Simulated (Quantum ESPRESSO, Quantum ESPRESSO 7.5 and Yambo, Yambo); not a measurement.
## Quasiparticle gap of GeH (chair-type functionalised monolayer) in Yambo

Wanted: ground state, empty states, screening and self-energy for GeH (chair-type functionalised monolayer).

Method: PBE and many-body steps on it, plane waves, in Quantum ESPRESSO 7.5 and Yambo 5.3.0.

**1. Set-up**

The cell holds 4 atoms: 2 Ge and 2 H. Its edges and angles: a = 4.071 Å, b = 4.071 Å, c = 17.000 Å, α = 90.0°, β = 90.0°, γ = 120.0°. Vacuum lies along c.

Structure file:

```cif
data_structure
_symmetry_space_group_name_H-M 'P 1'
_symmetry_Int_Tables_number 1
_cell_length_a 4.0713
_cell_length_b 4.0713
_cell_length_c 17.0000
_cell_angle_alpha 90.000
_cell_angle_beta 90.000
_cell_angle_gamma 120.000
_cell_volume 244.03
loop_
_atom_site_label
_atom_site_type_symbol
_atom_site_fract_x
_atom_site_fract_y
_atom_site_fract_z
_atom_site_occupancy
Ge1 Ge 0.33333 0.66667 0.52162 1
Ge2 Ge 0.66667 0.33333 0.47838 1
H3 H 0.33333 0.66667 0.61288 1
H4 H 0.66667 0.33333 0.38712 1
```

The structure was relaxed with PBE. The runs that relaxed it are not among those shown.

**2. Ground state**

This step: Quantum ESPRESSO 7.5; DFT, PBE, plane waves, norm-conserving pseudopotentials.

The ground-state density comes first.

Contents of pw.in:

```
&control
  calculation = 'scf'
  prefix = 'x'
  outdir = 'o'
  pseudo_dir = 'pseudo'
/
&system
  ibrav = 0
  nat = 4
  ntyp = 2
  ecutwfc = 116.0
  nbnd = 29
  force_symmorphic = .true.
/
&electrons
  conv_thr = 1e-10
  electron_maxstep = 80
  mixing_beta = 0.5
/
ATOMIC_SPECIES
  Ge 72.63 Ge.upf
  H 1.008 H.upf
CELL_PARAMETERS angstrom
  4.0713161143 -0.0000000001 0.0000000000
  -2.0356580571 3.5258631818 0.0000000000
  0.0000000000 0.0000000000 17.0000000000
ATOMIC_POSITIONS crystal
  Ge 0.3333333333 0.6666666667 0.5216208594
  Ge 0.6666666667 0.3333333333 0.4783791406
  H 0.3333333333 0.6666666667 0.6128782316
  H 0.6666666667 0.3333333333 0.3871217684
K_POINTS automatic
  9 9 1 0 0 0
```

The run is started by

```console
> OMP_NUM_THREADS=1 mpirun -n 4 pw.x -nk 4 -in pw.in > pw.out
```

What it wrote:

```text
Program PWSCF v.7.5 starts

     This program is part of the open-source Quantum ESPRESSO suite
     for quantum simulation of materials; please cite
         "P. Giannozzi et al., J. Phys.:Condens. Matter 21 395502 (2009);
         "P. Giannozzi et al., J. Phys.:Condens. Matter 29 465901 (2017);
         "P. Giannozzi et al., J. Chem. Phys. 152 154105 (2020);
     in publications or presentations arising from this work. More details at
     Message from routine setup:
     using ibrav=0 with symmetry is DISCOURAGED, use correct ibrav instead

     G-vector sticks info

     bravais-lattice index     =            0
     lattice parameter (alat)  =       7.6937  a.u.
     unit-cell volume          =    1646.8187 (a.u.)^3
     number of atoms/cell      =            4
     number of atomic types    =            2
     number of electrons       =        46.00
     number of Kohn-Sham states=           29
     kinetic-energy cutoff     =     116.0000  Ry
     charge density cutoff     =     464.0000  Ry
     scf convergence threshold =      1.0E-10
     mixing beta               =       0.5000
     number of iterations used =            8  plain     mixing
     Exchange-correlation= PBE
                           (   1   4   3   4   0   0   0)

     celldm(1)=   7.693672  celldm(2)=   0.000000  celldm(3)=   0.000000
     celldm(4)=   0.000000  celldm(5)=   0.000000  celldm(6)=   0.000000

     crystal axes: (cart. coord. in units of alat)
               a(1) = (   1.000000  -0.000000   0.000000 )
               a(2) = (  -0.500000   0.866025   0.000000 )
               a(3) = (   0.000000   0.000000   4.175554 )

     reciprocal axes: (cart. coord. in units 2 pi/alat)
               b(1) = (  1.000000  0.577350 -0.000000 )
               b(2) = (  0.000000  1.154701 -0.000000 )
               b(3) = ( -0.000000 -0.000000  0.239489 )
     Pseudo is Norm-conserving + core correction, Zval = 22.0
     Generated using ONCVPSP code by D. R. Hamann
     Using radial grid of 1560 points,  6 beta functions with:
     Pseudo is Norm-conserving, Zval =  1.0
     Generated using ONCVPSP code by D. R. Hamann
     Using radial grid of 1166 points,  3 beta functions with:
     Ge               22.00    72.63000     Ge( 1.00)
     H                 1.00     1.00800     H ( 1.00)

     12 Sym. Ops., with inversion, found

   Cartesian axes

     site n.     atom                  positions (alat units)
         1        Ge     tau(   1) = (  -0.0000000   0.5773503   2.1780560  )
         2        Ge     tau(   2) = (   0.5000000   0.2886751   1.9974979  )
         3        H      tau(   3) = (  -0.0000000   0.5773503   2.5591061  )
         4        H      tau(   4) = (   0.5000000   0.2886751   1.6164478  )

     number of k points=    12
                       cart. coord. in units 2pi/alat
        k(    1) = (   0.0000000   0.0000000   0.0000000), wk =   0.0246914
        k(    2) = (   0.0000000   0.1283001   0.0000000), wk =   0.1481481
        k(    3) = (   0.0000000   0.2566001   0.0000000), wk =   0.1481481
        k(    4) = (   0.0000000   0.3849002   0.0000000), wk =   0.1481481
        k(    5) = (   0.0000000   0.5132002   0.0000000), wk =   0.1481481
        k(    6) = (   0.1111111   0.1924501   0.0000000), wk =   0.1481481
        k(    7) = (   0.1111111   0.3207501   0.0000000), wk =   0.2962963
        k(    8) = (   0.1111111   0.4490502   0.0000000), wk =   0.2962963
        k(    9) = (   0.1111111   0.5773503   0.0000000), wk =   0.1481481
        k(   10) = (   0.2222222   0.3849002   0.0000000), wk =   0.1481481
        k(   11) = (   0.2222222   0.5132002   0.0000000), wk =   0.2962963
        k(   12) = (   0.3333333   0.5773503   0.0000000), wk =   0.0493827

     Dense  grid:   278087 G-vectors     FFT dimensions: (  54,  54, 225)

     Initial potential from superposition of free atoms

     starting charge      45.9983, renormalised to      46.0000
     Starting wfcs are   28 randomized atomic wfcs +    1 random wfcs

     per-process dynamical memory:   199.9 Mb

     Self-consistent Calculation

     iteration #  1     ecut=   116.00 Ry     beta= 0.50

     Threshold (ethr) on eigenvalues was too large:
     Diagonalizing with lowered threshold

     total energy              =   -1120.88443314 Ry
     estimated scf accuracy    <       0.13451443 Ry

     iteration #  2     ecut=   116.00 Ry     beta= 0.50

     total energy              =   -1120.88362289 Ry
     estimated scf accuracy    <       0.01860749 Ry

     iteration #  3     ecut=   116.00 Ry     beta= 0.50

     total energy              =   -1120.88506104 Ry
     estimated scf accuracy    <       0.00028287 Ry

     iteration #  4     ecut=   116.00 Ry     beta= 0.50

     total energy              =   -1120.88508282 Ry
     estimated scf accuracy    <       0.00004423 Ry

     iteration #  5     ecut=   116.00 Ry     beta= 0.50

     total energy              =   -1120.88508640 Ry
     estimated scf accuracy    <       0.00000088 Ry

     iteration #  6     ecut=   116.00 Ry     beta= 0.50

     total energy              =   -1120.88508658 Ry
     estimated scf accuracy    <       0.00000006 Ry

     iteration #  7     ecut=   116.00 Ry     beta= 0.50

     total energy              =   -1120.88508659 Ry
     estimated scf accuracy    <          4.8E-09 Ry

     iteration #  8     ecut=   116.00 Ry     beta= 0.50

     total energy              =   -1120.88508659 Ry
     estimated scf accuracy    <          1.6E-10 Ry

     iteration #  9     ecut=   116.00 Ry     beta= 0.50

     End of self-consistent calculation

          k = 0.0000 0.0000 0.0000 ( 34725 PWs)   bands (ev):

  -165.0931-165.0915-112.2405-112.2405-112.2317-112.2317-112.1939-112.1934
   -26.0882 -26.0882 -26.0225 -26.0225 -25.9956 -25.9475 -25.8576 -25.8576
   -25.8409 -25.8409 -13.1264  -8.2701  -4.5263  -2.0913  -2.0913  -1.0836
     1.7722   2.0443   2.0443   2.2581   3.2616

          k = 0.0000 0.1283 0.0000 ( 34705 PWs)   bands (ev):

  -165.0931-165.0916-112.2406-112.2403-112.2320-112.2317-112.1939-112.1934
   -26.0944 -26.0921 -26.0171 -26.0134 -25.9977 -25.9449 -25.8664 -25.8653
   -25.8352 -25.8337 -13.0018  -8.2860  -4.5369  -3.3568  -2.3489   0.0205
     1.8107   1.9037   2.4990   2.5354   3.4330

          k = 0.0000 0.2566 0.0000 ( 34735 PWs)   bands (ev):

  -165.0930-165.0917-112.2407-112.2398-112.2326-112.2315-112.1938-112.1934
   -26.1056 -26.0975 -26.0173 -25.9971 -25.9950 -25.9353 -25.8795 -25.8739
   -25.8313 -25.8245 -12.6361  -8.4266  -4.7490  -4.5395  -2.8571   0.2460
     2.1711   2.3093   3.2612   3.4871   3.5514

          k = 0.0000 0.3849 0.0000 ( 34745 PWs)   bands (ev):

     [... further k-points ...]

     highest occupied, lowest unoccupied level (ev):    -2.0913   -1.0836

!    total energy              =   -1120.88508659 Ry
     estimated scf accuracy    <          3.9E-11 Ry

     The total energy is the sum of the following terms:
     one-electron contribution =   -3072.29407231 Ry
     hartree contribution      =    1503.74820530 Ry
     xc contribution           =    -111.50877592 Ry
     ewald contribution        =     559.16955634 Ry

     convergence has been achieved in   9 iterations

     XML data file, charge density, pseudopotentials, collected wavefunctions

=------------------------------------------------------------------------------=
   JOB DONE.
=------------------------------------------------------------------------------=
```

Run time: 60 s. Hardware: 4 MPI ranks of Arm Neoverse V1, shared host; peak memory 1.2 GiB; 4 min of CPU time.

Numbers from this step:

```yaml
total_energy: -15250.4185 eV
gap: 1.008 eV
k_of_the_valence_top: 0, 0, 0
k_of_the_conduction_bottom: 0, 0, 0
least_direct_gap: 1.008 eV
```

The gap is direct, at Γ.

**3. Bands along the symmetry lines**

The cheap functional maps the bands first; the places of the edges decide which points the dearer methods must see.

Contents of pw.in:

```
&control
  calculation = 'bands'
  prefix = 'x'
  outdir = 'o'
  pseudo_dir = 'pseudo'
/
&system
  ibrav = 0
  nat = 4
  ntyp = 2
  ecutwfc = 116.0
  nbnd = 29
  force_symmorphic = .true.
/
&electrons
  conv_thr = 1e-9
  electron_maxstep = 80
  diago_full_acc = .true.
  diago_thr_init = 5e-6
/
ATOMIC_SPECIES
  Ge 72.63 Ge.upf
  H 1.008 H.upf
CELL_PARAMETERS angstrom
  4.0713161143 -0.0000000001 0.0000000000
  -2.0356580571 3.5258631818 0.0000000000
  0.0000000000 0.0000000000 17.0000000000
ATOMIC_POSITIONS crystal
  Ge 0.3333333333 0.6666666667 0.5216208594
  Ge 0.6666666667 0.3333333333 0.4783791406
  H 0.3333333333 0.6666666667 0.6128782316
  H 0.6666666667 0.3333333333 0.3871217684
K_POINTS crystal
  25
  0.00000000 0.00000000 0.00000000 1
  0.06250000 0.00000000 0.00000000 1
  0.12500000 0.00000000 0.00000000 1
  0.18750000 0.00000000 0.00000000 1
  0.25000000 0.00000000 0.00000000 1
  0.31250000 0.00000000 0.00000000 1
  0.37500000 0.00000000 0.00000000 1
  0.43750000 0.00000000 0.00000000 1
  0.50000000 0.00000000 0.00000000 1
  0.47916667 0.04166667 0.00000000 1
  0.45833333 0.08333333 0.00000000 1
  0.43750000 0.12500000 0.00000000 1
  0.41666666 0.16666666 0.00000000 1
  0.39583333 0.20833333 0.00000000 1
  0.37500000 0.25000000 0.00000000 1
  0.35416666 0.29166666 0.00000000 1
  0.33333333 0.33333333 0.00000000 1
  0.29166666 0.29166666 0.00000000 1
  0.25000000 0.25000000 0.00000000 1
  0.20833333 0.20833333 0.00000000 1
  0.16666666 0.16666666 0.00000000 1
  0.12500000 0.12500000 0.00000000 1
  0.08333333 0.08333333 0.00000000 1
  0.04166667 0.04166667 0.00000000 1
  0.00000000 0.00000000 0.00000000 1
```

What it wrote:

```text
[banner, memory and clock lines left out]
Program PWSCF v.7.5 starts

     Atomic positions and unit cell read from directory:
     o/x.save/

     Message from routine setup:
     using ibrav=0 with symmetry is DISCOURAGED, use correct ibrav instead

     G-vector sticks info

     bravais-lattice index     =            0
     lattice parameter (alat)  =       7.6937  a.u.
     unit-cell volume          =    1646.8187 (a.u.)^3
     number of atoms/cell      =            4
     number of atomic types    =            2
     number of electrons       =        46.00
     number of Kohn-Sham states=           29
     kinetic-energy cutoff     =     116.0000  Ry
     charge density cutoff     =     464.0000  Ry
     Exchange-correlation= PBE
                           (   1   4   3   4   0   0   0)

     celldm(1)=   7.693672  celldm(2)=   0.000000  celldm(3)=   0.000000
     celldm(4)=   0.000000  celldm(5)=   0.000000  celldm(6)=   0.000000

     crystal axes: (cart. coord. in units of alat)
               a(1) = (   1.000000  -0.000000   0.000000 )
               a(2) = (  -0.500000   0.866025   0.000000 )
               a(3) = (   0.000000   0.000000   4.175554 )

     reciprocal axes: (cart. coord. in units 2 pi/alat)
               b(1) = (  1.000000  0.577350 -0.000000 )
               b(2) = (  0.000000  1.154701 -0.000000 )
               b(3) = ( -0.000000 -0.000000  0.239489 )
     Pseudo is Norm-conserving + core correction, Zval = 22.0
     Generated using ONCVPSP code by D. R. Hamann
     Using radial grid of 1560 points,  6 beta functions with:
     Pseudo is Norm-conserving, Zval =  1.0
     Generated using ONCVPSP code by D. R. Hamann
     Using radial grid of 1166 points,  3 beta functions with:
     Ge               22.00    72.63000     Ge( 1.00)
     H                 1.00     1.00800     H ( 1.00)

     12 Sym. Ops., with inversion, found

   Cartesian axes

     site n.     atom                  positions (alat units)
         1        Ge     tau(   1) = (  -0.0000000   0.5773503   2.1780560  )
         2        Ge     tau(   2) = (   0.5000000   0.2886751   1.9974979  )
         3        H      tau(   3) = (  -0.0000000   0.5773503   2.5591061  )
         4        H      tau(   4) = (   0.5000000   0.2886751   1.6164478  )

     number of k points=    25
                       cart. coord. in units 2pi/alat
        k(    1) = (   0.0000000   0.0000000   0.0000000), wk =   0.0800000
        k(    2) = (   0.0625000   0.0360844   0.0000000), wk =   0.0800000
        k(    3) = (   0.1250000   0.0721688   0.0000000), wk =   0.0800000
[...]
[... 13 further rows ...]
        k(   24) = (   0.0416667   0.0721688   0.0000000), wk =   0.0800000
        k(   25) = (   0.0000000   0.0000000   0.0000000), wk =   0.0800000

     Dense  grid:   278087 G-vectors     FFT dimensions: (  54,  54, 225)

     The potential is recalculated from file :
     o/x.save/charge-density

     Starting wfcs are   28 randomized atomic wfcs +    1 random wfcs

     Band Structure Calculation

     End of band structure calculation

          k = 0.0000 0.0000 0.0000 ( 34725 PWs)   bands (ev):

  -165.0931-165.0915-112.2405-112.2405-112.2317-112.2317-112.1939-112.1934
   -26.0882 -26.0882 -26.0225 -26.0225 -25.9955 -25.9475 -25.8576 -25.8576
   -25.8409 -25.8409 -13.1264  -8.2701  -4.5263  -2.0913  -2.0913  -1.0835
     1.7722   2.0444   2.0444   2.2581   3.2616

          k = 0.0625 0.0361 0.0000 ( 34703 PWs)   bands (ev):

  -165.0931-165.0915-112.2405-112.2404-112.2318-112.2317-112.1939-112.1934
   -26.0904 -26.0896 -26.0204 -26.0193 -25.9963 -25.9467 -25.8611 -25.8607
[...]
1.8107   1.8982   2.1974   2.3821   3.3250

          k = 0.1250 0.0722 0.0000 ( 34725 PWs)   bands (ev):

  -165.0931-165.0916-112.2406-112.2402-112.2320-112.2316-112.1938-112.1934
[...]
1.8239   1.9382   2.5894   2.6071   3.4690

[...]
k = 0.0417 0.0722 0.0000 ( 34683 PWs)   bands (ev):

  -165.0931-165.0915-112.2405-112.2404-112.2318-112.2317-112.1939-112.1934
[...]
1.8242   1.8572   2.2602   2.4070   3.3434

          k = 0.0000 0.0000 0.0000 ( 34725 PWs)   bands (ev):

  -165.0931-165.0915-112.2405-112.2405-112.2317-112.2317-112.1939-112.1934
   -26.0882 -26.0882 -26.0225 -26.0225 -25.9955 -25.9475 -25.8576 -25.8576
   -25.8409 -25.8409 -13.1264  -8.2701  -4.5263  -2.0913  -2.0913  -1.0835
     1.7722   2.0444   2.0444   2.2581   3.2616

     XML data file, pseudopotentials, collected wavefunctions
```

The job ended after 29 s (4 MPI ranks; peak memory 0.91 GiB).

Numbers from this step:

| Property | Result |
| --- | --- |
| gap | 1.008 eV |
| k of the valence top | 0, 0, 0 |
| k of the conduction bottom | 0, 0, 0 |
| least direct gap | 1.008 eV |

The gap is 1.008 eV, as in the run before at this level.

The electronic bands at the labelled points (eV, zero at the top of the highest filled band):

```tsv
point	band 20	band 21	band 22	band 23	band 24	band 25	band 26	band 27
Γ	-6.18	-2.44	0.00	0.00	1.01	3.86	4.14	4.14
halfway	-6.42	-2.89	-2.49	-0.89	2.27	4.34	4.47	5.54
M	-7.65	-3.56	-2.75	-1.48	1.95	3.84	4.75	6.62
halfway	-7.80	-3.43	-2.81	-2.40	3.57	4.02	4.91	5.34
K	-8.37	-3.17	-3.00	-3.00	4.38	4.59	4.59	6.74
halfway	-6.56	-3.00	-2.59	-1.54	3.68	3.81	4.52	5.30
Γ	-6.18	-2.44	0.00	0.00	1.01	3.86	4.14	4.14
```

The electronic bands as a text plot (rows in eV, shown from -8.0 to 4.3 only):

```
    4.1 |++++++++++++++++++++++++++++++++  +++++++++   ++++++++++
    3.6 |                          +                +++++++++
    3.1 |                        ++                    +++
    2.5 |      +++              +                         +++
    2.0 |    ++   ++++++++++++++
    1.5 | +++                                                +++
    1.0 |+                                                      +
    0.5 |
    0.0 |****                                                ****
   -0.5 | ********                                        ******
   -1.1 |         *****                                ***
   -1.6 |    **        **********                   ***   ***
   -2.1 |      ***               **              ***
   -2.6 |*****************************     **********************
   -3.1 |         *****             *******************
   -3.6 |              *************
   -4.1 |
   -4.7 |
   -5.2 |
   -5.7 |
   -6.2 |************                                  **********
   -6.7 |            **                          ******
   -7.2 |              *****                  ***
   -7.7 |                   **********     ***
         Γ                   M           K                      Γ
```

(Continued in part 2 of 3.)

[Paths, hosts, dates, memory and timing lines, banners, echoed tables and standing remarks are left out of the program output.]

[Logs are printed without paths, hosts, clocks, repeated set-up lines and the standing remarks that a program may print on its own settings, such as how far it seeks lower states.]

[Runs of the session that timed out or met a known fault of the program may be left out.]

[Hosts, paths, dates, database ids (printed as entryN), source tags and the programs' standing remarks are cut or masked in the printed files.]
